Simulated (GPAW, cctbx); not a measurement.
## Reading charge transfer from structure factors

HfO2, Fm-3m (no. 225), a = 5.0973 Å, b = 5.0973 Å, c = 5.0973 Å, α = 90.00°, β = 90.00°, γ = 90.00°.

| atom | mult. | x | y | z |
| --- | --- | --- | --- | --- |
| Hf1 | 4 | 0 | 0 | 0 |
| O1 | 8 | 1/4 | 3/4 | 3/4 |

The structure was built from the fluorite structure type, with a starting volume within about 10 % of a database entry's, and then relaxed; it need not be the stable form.

Absolute values of the static structure factors of the conventional cell from DFT (PBE, GPAW) against free spherical atoms, in electrons:

| hkl | d (Å) | free atoms | crystal |
| --- | --- | --- | --- |
| 111 | 2.943 | 251.54 | 251.35 |
| 020 | 2.549 | 198.99 | 195.72 |
| 022 | 1.802 | 256.94 | 258.34 |
| 131 | 1.537 | 209.17 | 209.19 |
| 222 | 1.472 | 176.63 | 176.86 |
| 040 | 1.274 | 216.97 | 216.50 |
| 133 | 1.169 | 184.07 | 184.47 |
| 042 | 1.140 | 159.82 | 160.01 |
| 242 | 1.040 | 192.10 | 192.02 |
| 333 | 0.981 | 166.49 | 166.25 |

**Question.** Which way does charge move, and which reflections show it best?

Project each element's phase sum on the total phase. |F| rises if density moves to atoms that scatter in phase and falls if it moves to atoms that scatter against it; the rule is for low angles, since changes of shape take over beyond. Where all elements are in phase the terms compete, and the compactness of the donor's and the acceptor's density matters too.

| hkl | Hf in phase | O in phase | change (e) | (%) |
| --- | --- | --- | --- | --- |
| 111 | +4.0 | 0.0 | -0.18 | -0.1 |
| 020 | +4.0 | -8.0 | -3.27 | -1.6 |
| 022 | +4.0 | +8.0 | +1.41 | +0.5 |
| 131 | +4.0 | 0.0 | +0.02 | 0.0 |
| 222 | +4.0 | -8.0 | +0.23 | +0.1 |
| 040 | +4.0 | +8.0 | -0.47 | -0.2 |
| 133 | +4.0 | 0.0 | +0.39 | +0.2 |
| 042 | +4.0 | -8.0 | +0.19 | +0.1 |

Low-angle reflections that set elements apart and change by more than 0.05 e: 111 and 020. The signs fit a gain of density on O and a loss on Hf. The best witness is 020, -1.6 %, where O enters with -8.0. The real-space density agrees: Voronoi charges Hf +0.60, O -0.30 e. The shortest bond, Hf–O, has Δρ = +0.03 e/Å³ at its midpoint, low for a shared bond; with the charge transfer this is a polar contact.

Run times and hardware (HfO2), on shared hosts:

| program | run | level | atoms | k-mesh | cutoff | hardware | wall time |
| --- | --- | --- | --- | --- | --- | --- | --- |
| GPAW | relaxation | PBE | 3 | 5×5×5 | 900 eV | 4 MPI ranks of Arm Neoverse N1 | 25 s |
| GPAW | SCF and density | PBE | 3 | 6×6×6 | 550 eV | 4 MPI ranks of Arm Neoverse N1 | 9.4 s |
| cctbx | structure factors | – | – | – | – | 1 thread of Arm Neoverse N1 | 0.38 s |

Each time is that of one step. Some steps read the files of earlier runs, which need not all be listed here.
